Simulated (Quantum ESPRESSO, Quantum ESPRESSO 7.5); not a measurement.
# GaN/Ga(1-x)Al(x)N (10-10) interfaces, on the lattice of GaN, stepped through the share x of Al

Aim: how the results for GaN/Ga(1-x)Al(x)N (10-10) interfaces, on the lattice of GaN change with the share x of Al.

Program: Quantum ESPRESSO 7.5. Level of theory: plane-wave DFT, PBE, GBRV ultrasoft pseudopotentials. Results are calculated unless marked as measured.

### Step 1. Set-up

Symmetry: P6_3mc, No. 186, hexagonal system. The conventional cell has a = 3.220 Å, b = 3.220 Å, c = 5.240 Å, α = 90.00°, β = 90.00°, γ = 120.00°. Ga has 4 N at 1.97 to 1.98 Å nearest. N has 4 Ga at 1.97 to 1.98 Å nearest. Farther neighbours and most contacts between anions are not listed.

As a file:

```cif
data_structure
_symmetry_space_group_name_H-M 'P6_3mc'
_symmetry_Int_Tables_number 186
_cell_length_a 3.2200
_cell_length_b 3.2200
_cell_length_c 5.2400
_cell_angle_alpha 90.000
_cell_angle_beta 90.000
_cell_angle_gamma 120.000
_cell_volume 47.05
loop_
_atom_site_label
_atom_site_type_symbol
_atom_site_symmetry_multiplicity
_atom_site_Wyckoff_symbol
_atom_site_fract_x
_atom_site_fract_y
_atom_site_fract_z
_atom_site_occupancy
Ga1 Ga 2 b 0.66667 0.33333 0.50000 1
N1 N 2 b 0.66667 0.33333 0.87700 1
```

Set-up: Each bulk cell keeps the common in-plane lattice and relaxes along the normal and in its atoms; the superlattice is stacked from these relaxed cells and held, so that both halves are the crystals whose edges are computed. Edges are hung on the mean electrostatic potential over one period in the middle of each half. Fermi-Dirac smearing of 0.002 Ry; edges are taken by band count, which loses its meaning where this level closes a crystal's gap. The alloys are ordered cells with 4 sites.

### Step 2. Relaxing cell and ions of the reference

The bulk crystal is relaxed in cell and atoms; the members are built on its lattice constants.

The input, ref.vc.in:

```
&control
  prefix = 'ref.vc'
  outdir = './out'
  pseudo_dir = './pseudo'
  nstep = 40
  forc_conv_thr = 0.001
  calculation = 'vc-relax'
/
&system
  ibrav = 0
  nat = 8
  ntyp = 2
  ecutwfc = 48
  ecutrho = 240
  occupations = 'smearing'
  smearing = 'fd'
  degauss = 0.002
/
&electrons
  conv_thr = 1e-09
  mixing_beta = 0.4
  electron_maxstep = 120
/
&ions
/
&cell
  press_conv_thr = 0.3
/
ATOMIC_SPECIES
  Ga  69.7230  ga_pbe_v1.4.uspp.F.UPF
  N   14.0070  n_pbe_v1.2.uspp.F.UPF
CELL_PARAMETERS angstrom
  3.22000000000000 0.00000000000000 0.00000000000000
  0.00000000000000 5.24000000000000 0.00000000000000
  0.00000000000000 0.00000000000000 5.57720360037179
ATOMIC_POSITIONS crystal
  Ga  0.500000000000 0.500000000000 0.166666666700
  N   0.500000000000 0.877000000000 0.166666666700
  Ga  0.000000000000 0.000000000000 0.333333333300
  N   0.000000000000 0.377000000000 0.333333333300
  Ga  0.000000000000 0.500000000000 0.666666666700
  N   0.000000000000 0.877000000000 0.666666666700
  Ga  0.500000000000 0.000000000000 0.833333333300
  N   0.500000000000 0.377000000000 0.833333333300
K_POINTS automatic
  10 6 6 0 0 0
```

Started as:

```console
$ OMP_NUM_THREADS=1 mpirun -n 4 pw.x -nk 4 -in ref.vc.in > ref.vc.out
```

The log of the run:

```text
Program PWSCF v.7.5 starts
[citation notice left out]

     Parallel version (MPI & OpenMP), running on       4 processor cores
     Number of MPI processes:                 4
     Threads/MPI process:                     1

     MPI processes distributed on     1 nodes
[...]
Current dimensions of program PWSCF are:
     Max number of different atomic species (ntypx) = 10
     Max number of k-points (npk) =  40000
     Max angular momentum in pseudopotentials (lmaxx) =  4
     Found identity + (  0.5000  0.0000 -0.5000) symmetry
     This is a supercell, fractional translations are disabled
     Message from routine setup:
     using ibrav=0 with symmetry is DISCOURAGED, use correct ibrav instead

     K-points division:     npool     =       4
     Subspace diagonalization in iterative solution of the eigenvalue problem:
     a serial algorithm will be used

     G-vector sticks info
     --------------------
     sticks:   dense  smooth     PW     G-vecs:    dense   smooth      PW
     Sum        1147     921    273                39813    28591    4693

     Using Slab Decomposition

     bravais-lattice index     =            0
     lattice parameter (alat)  =       6.0849  a.u.
     unit-cell volume          =     635.0388 (a.u.)^3
     number of atoms/cell      =            8
     number of atomic types    =            2
     number of electrons       =        96.00
     number of Kohn-Sham states=           58
     kinetic-energy cutoff     =      48.0000  Ry
     charge density cutoff     =     240.0000  Ry
     scf convergence threshold =      1.0E-09
     mixing beta               =       0.4000
     number of iterations used =            8  plain     mixing
     energy convergence thresh.=      1.0E-04
     force convergence thresh. =      1.0E-03
     press convergence thresh. =      3.0E-01
     Exchange-correlation= SLA  PW   PBE  PBE
                           (   1   4   3   4   0   0   0)
     nstep                     =           40

     celldm(1)=   6.084918  celldm(2)=   0.000000  celldm(3)=   0.000000
     celldm(4)=   0.000000  celldm(5)=   0.000000  celldm(6)=   0.000000

     crystal axes: (cart. coord. in units of alat)
               a(1) = (   1.000000   0.000000   0.000000 )
               a(2) = (   0.000000   1.627329   0.000000 )
               a(3) = (   0.000000   0.000000   1.732051 )

     reciprocal axes: (cart. coord. in units 2 pi/alat)
               b(1) = (  1.000000  0.000000  0.000000 )
               b(2) = (  0.000000  0.614504  0.000000 )
               b(3) = (  0.000000  0.000000  0.577350 )

     PseudoPot. # 1 for Ga read from file:
     ./pseudo/ga_pbe_v1.4.uspp.F.UPF
     Pseudo is Ultrasoft + core correction, Zval = 19.0
     Generated by new atomic code, or converted to UPF format
     Using radial grid of  871 points,  6 beta functions with:
                l(1) =   0
                l(2) =   0
                l(3) =   1
                l(4) =   1
                l(5) =   2
                l(6) =   2
     Q(r) pseudized with  8 coefficients,  rinner =    1.250   1.250   1.250
                                                       1.250   1.250

     PseudoPot. # 2 for N  read from file:
     ./pseudo/n_pbe_v1.2.uspp.F.UPF
     Pseudo is Ultrasoft + core correction, Zval =  5.0
     Generated by new atomic code, or converted to UPF format
     Using radial grid of  729 points,  4 beta functions with:
                l(1) =   0
                l(2) =   0
                l(3) =   1
                l(4) =   1
     Q(r) pseudized with  8 coefficients,  rinner =    0.900   0.900   0.900

     atomic species   valence    mass     pseudopotential
     Ga               19.00    69.72300     Ga( 1.00)
     N                 5.00    14.00700     N ( 1.00)

      2 Sym. Ops. (no inversion) found

   Cartesian axes

     site n.     atom                  positions (alat units)
         1        Ga     tau(   1) = (   0.5000000   0.8136646   0.2886751  )
         2        N      tau(   2) = (   0.5000000   1.4271677   0.2886751  )
         3        Ga     tau(   3) = (   0.0000000   0.0000000   0.5773503  )
         4        N      tau(   4) = (   0.0000000   0.6135031   0.5773503  )
         5        Ga     tau(   5) = (   0.0000000   0.8136646   1.1547005  )
         6        N      tau(   6) = (   0.0000000   1.4271677   1.1547005  )
         7        Ga     tau(   7) = (   0.5000000   0.0000000   1.4433757  )
         8        N      tau(   8) = (   0.5000000   0.6135031   1.4433757  )

     number of k points=   120  Fermi-Dirac smearing, width (Ry)=  0.0020

     Number of k-points >= 100: set verbosity='high' to print them.

     Dense  grid:    39813 G-vectors     FFT dimensions: (  32,  50,  54)

     Smooth grid:    28591 G-vectors     FFT dimensions: (  27,  45,  48)

     Estimated max dynamical RAM per process >     162.84 MB

     Estimated total dynamical RAM >     622.20 MB

     Initial potential from superposition of free atoms

     starting charge      92.0000, renormalised to      96.0000
     Starting wfcs are   64 randomized atomic wfcs

     total cpu time spent up to now is        4.7 secs

     per-process dynamical memory:   139.6 Mb

     Self-consistent Calculation

     iteration #  1     ecut=    48.00 Ry     beta= 0.40
     Davidson diagonalization with overlap
     ethr =  1.00E-02,  avg # of iterations =  2.9

     total cpu time spent up to now is       17.5 secs

     total energy              =   -1734.92733534 Ry
     estimated scf accuracy    <      20.76260836 Ry

     iteration #  2     ecut=    48.00 Ry     beta= 0.40
[...]
total energy              =   -1742.03803233 Ry
     estimated scf accuracy    <       1.74334261 Ry

     iteration #  3     ecut=    48.00 Ry     beta= 0.40
[...]
total energy              =   -1742.19246659 Ry
     estimated scf accuracy    <       0.13761718 Ry

     iteration #  4     ecut=    48.00 Ry     beta= 0.40
[...]
total energy              =   -1742.20021896 Ry
     estimated scf accuracy    <       0.02013798 Ry

     iteration #  5     ecut=    48.00 Ry     beta= 0.40
[...]
total energy              =   -1742.20169631 Ry
     estimated scf accuracy    <       0.00599275 Ry

     iteration #  6     ecut=    48.00 Ry     beta= 0.40
[...]
total energy              =   -1742.20361017 Ry
[...]
Ga               0.5000000000        0.0000756333        0.8333338744
N                0.5000000000        0.3769246784        0.8333333454

[...]
NEW-OLD atomic charge density approx. for the potential
     New effective cutoffs (rho, wfc):  240.30   48.07

     total cpu time spent up to now is      223.7 secs

     per-process dynamical memory:   178.5 Mb

     Self-consistent Calculation

     iteration #  1     ecut=    48.00 Ry     beta= 0.40
     Davidson diagonalization with overlap
     ethr =  1.00E-06,  avg # of iterations =  2.0

     Threshold (ethr) on eigenvalues was too large:
     Diagonalizing with lowered threshold

     Davidson diagonalization with overlap
     ethr =  3.71E-10,  avg # of iterations =  6.4

     total cpu time spent up to now is      254.7 secs

     total energy              =   -1742.20367870 Ry
     estimated scf accuracy    <       0.00000028 Ry

[...]
iteration #  7     ecut=    48.00 Ry     beta= 0.40
[...]
End of self-consistent calculation

     Number of k-points >= 100: set verbosity='high' to print the bands.

     the Fermi energy is    11.3285 ev

!    total energy              =   -1742.20367872 Ry
     estimated scf accuracy    <          1.3E-12 Ry
     smearing contrib. (-TS)   =      -0.00000000 Ry
     internal energy E=F+TS    =   -1742.20367872 Ry

     The total energy is F=E-TS. E is the sum of the following terms:
     one-electron contribution =   -1363.24233503 Ry
     hartree contribution      =     731.41515644 Ry
     xc contribution           =    -216.19475874 Ry
     ewald contribution        =    -894.18174140 Ry

     convergence has been achieved in   7 iterations

     Forces acting on atoms (cartesian axes, Ry/au):

     atom    1 type  1   force =     0.00000000    0.00019968    0.00000611
     atom    2 type  2   force =     0.00000000   -0.00020152   -0.00000104
     atom    3 type  1   force =     0.00000000    0.00020240    0.00000402
     atom    4 type  2   force =     0.00000000   -0.00020049    0.00000016
     atom    5 type  1   force =     0.00000000    0.00020253   -0.00000385
     atom    6 type  2   force =     0.00000000   -0.00020049   -0.00000019
     atom    7 type  1   force =     0.00000000    0.00019938   -0.00000622
     atom    8 type  2   force =     0.00000000   -0.00020150    0.00000100

     Total force =     0.000569     Total SCF correction =     0.000005

     Computing stress (Cartesian axis) and pressure

          total   stress  (Ry/bohr**3)                   (kbar)     P=        0.43
   0.00000231   0.00000000   0.00000000            0.34        0.00        0.00
   0.00000000   0.00000419  -0.00000000            0.00        0.62       -0.00
   0.00000000  -0.00000000   0.00000230            0.00       -0.00        0.34

     Energy error            =      2.1E-06 Ry
     Gradient error          =      2.0E-04 Ry/Bohr
     Cell gradient error     =      6.2E-01 kbar

     number of scf cycles    =   3
     number of bfgs steps    =   2

     enthalpy           old  =   -1742.2036766398 Ry
     enthalpy           new  =   -1742.2036787218 Ry

     CASE: enthalpy          _new < enthalpy          _old

     new trust radius        =       0.0005617851 bohr
     new conv_thr            =            1.0E-11 Ry

     new unit-cell volume =    634.17346 a.u.^3 (    93.97481 Ang^3 )
     density =      5.91805 g/cm^3

CELL_PARAMETERS (angstrom)
   3.217521002   0.000000000   0.000000000
   0.000000000   5.240928779   0.000000100
   0.000000000   0.000000106   5.572907214

ATOMIC_POSITIONS (crystal)
Ga               0.5000000000        0.5001022618        0.1666666925
N                0.5000000000        0.8768977566        0.1666665646
Ga               0.0000000000        0.0001019849        0.3333321298
N                0.0000000000        0.3768979199        0.3333333429
Ga               0.0000000000        0.5001020057        0.6666678415
N                0.0000000000        0.8768979500        0.6666666644
Ga               0.5000000000        0.0001023305        0.8333333222
N                0.5000000000        0.3768977907        0.8333334421

[...]
NEW-OLD atomic charge density approx. for the potential
     New effective cutoffs (rho, wfc):  240.30   48.07

     total cpu time spent up to now is      321.5 secs

     per-process dynamical memory:   178.5 Mb

[...]
!    total energy              =   -1742.20367928 Ry
[...]
Total force =     0.000344     Total SCF correction =     0.000003
[...]
number of bfgs steps    =   3
[...]
new trust radius        =       0.0007034455 bohr
[...]
!    total energy              =   -1742.20367956 Ry
[...]
Total force =     0.000011     Total SCF correction =     0.000003
[...]
Self-consistent Calculation

     iteration #  1     ecut=    48.00 Ry     beta= 0.40
     Davidson diagonalization with overlap
     c_bands:  1 eigenvalues not converged
     c_bands:  1 eigenvalues not converged
     c_bands:  2 eigenvalues not converged
     c_bands:  1 eigenvalues not converged
     c_bands:  1 eigenvalues not converged
     c_bands:  2 eigenvalues not converged
     c_bands:  1 eigenvalues not converged
     c_bands:  1 eigenvalues not converged
     ethr =  1.00E-06,  avg # of iterations = 15.0

     total cpu time spent up to now is      543.1 secs

     total energy              =   -1733.80543935 Ry
     estimated scf accuracy    <      22.67020172 Ry

[...]
iteration # 14     ecut=    48.00 Ry     beta= 0.40
[...]
End of self-consistent calculation

     Number of k-points >= 100: set verbosity='high' to print the bands.

     the Fermi energy is    11.3239 ev

!    total energy              =   -1742.20364939 Ry
     estimated scf accuracy    <          1.9E-12 Ry
     smearing contrib. (-TS)   =      -0.00000000 Ry
     internal energy E=F+TS    =   -1742.20364939 Ry

     The total energy is F=E-TS. E is the sum of the following terms:
     one-electron contribution =   -1363.35761304 Ry
     hartree contribution      =     731.45898541 Ry
     xc contribution           =    -216.19337175 Ry
     ewald contribution        =    -894.11165001 Ry

     convergence has been achieved in  14 iterations

     Forces acting on atoms (cartesian axes, Ry/au):

     atom    1 type  1   force =     0.00000000    0.00000487   -0.00000002
     atom    2 type  2   force =     0.00000000   -0.00000407   -0.00000000
     atom    3 type  1   force =     0.00000000    0.00000420   -0.00000197
     atom    4 type  2   force =     0.00000000   -0.00000493    0.00000069
     atom    5 type  1   force =     0.00000000    0.00000415    0.00000204
     atom    6 type  2   force =     0.00000000   -0.00000497   -0.00000069
     atom    7 type  1   force =     0.00000000    0.00000486   -0.00000004
     atom    8 type  2   force =     0.00000000   -0.00000412   -0.00000001

     Total force =     0.000013     Total SCF correction =     0.000001

     Computing stress (Cartesian axis) and pressure

          total   stress  (Ry/bohr**3)                   (kbar)     P=       -0.05
  -0.00000035   0.00000000   0.00000000           -0.05        0.00        0.00
   0.00000000  -0.00000017  -0.00000000            0.00       -0.03       -0.00
   0.00000000  -0.00000000  -0.00000041            0.00       -0.00       -0.06

[...]
=------------------------------------------------------------------------------=
   JOB DONE.
=------------------------------------------------------------------------------=
```

It took 12 min on 4 MPI ranks of Arm Neoverse V1, shared host; peak memory 0.78 GiB; 48 min of CPU time.

Little changed from the start: no atom moved by 0.005 Å and no cell edge by 0.1 %.

 The last row is no step: it is a fresh SCF in the final cell with a new plane-wave basis, +0 meV from the row before.

Numbers from this step:

| Property | Result |
| --- | --- |
| free energy | -23703.8882 eV |
| Fermi energy | 11.32 eV |

(Part 1 of 9 ends here.)

[Logs are printed without paths, hosts, clocks, repeated set-up lines and the standing remarks that a program may print on its own settings, such as how far it seeks lower states.]

[Hosts, paths, dates, database ids (printed as entryN), source tags and the programs' standing remarks are cut or masked in the printed files.]

[Maps of the electrostatic potential energy from the unnamed code leave out the sawtooth potential of an applied field or a dipole correction, so their vacuum need not be flat; planar profiles and work functions include it.]
